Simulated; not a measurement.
Records of electronic-structure calculations.

## Li3Sc2, from a guessed structure to a relaxed one

It takes space group R-3m (No. 166, trigonal). The conventional cell has a = 4.899 Å, b = 4.899 Å, c = 14.923 Å, α = 90.00°, β = 90.00°, γ = 120.00°. Nearest to Sc lie 8 Li at 2.90 to 3.36 Å and 3 Sc at 3.13 Å. Li has 6 Li at 3.06 Å and 8 Sc at 3.16 to 3.36 Å nearest. Nearest to Li lie 4 Li at 2.65 to 3.06 Å and 4 Sc at 2.90 to 2.98 Å. Farther neighbours are not listed.

* method: DFT, PBEsol, plane-wave PAW, files of the set soft_1, scalar-relativistic, no spin, cell and ions relaxed at zero pressure; PAW set soft_1 (and 1 further level or step)
* program: unnamed code
* settings of one run: cutoff 420 eV, 7×7×7 k-mesh, Fermi-Dirac occupations, smearing width 0.05 eV, PAW set soft 1
* cost: 2 runs, 10 s in all on 4 threads of Arm Neoverse V2, shared host (the runs of this entry)
* notes: Bands cross the Fermi level, so it is a metal or semimetal at this level. The electron count is odd, which forces that without spin polarisation or a larger cell.
* space group, relaxed: R-3m
* conventional cell: a = 4.899, b = 4.899, c = 14.923 Å; α = 90.0°, β = 90.0°, γ = 120.0°
* volume per atom: 20.68 Å³ (guess 18.14)

Li3Sc2 relaxes to R-3m with a = 4.899, b = 4.899 and c = 14.923 Å. The guessed volume was 12 % too small.

[Hosts, paths, dates, database ids (printed as entryN), source tags and the programs' standing remarks are cut or masked in the printed files.]
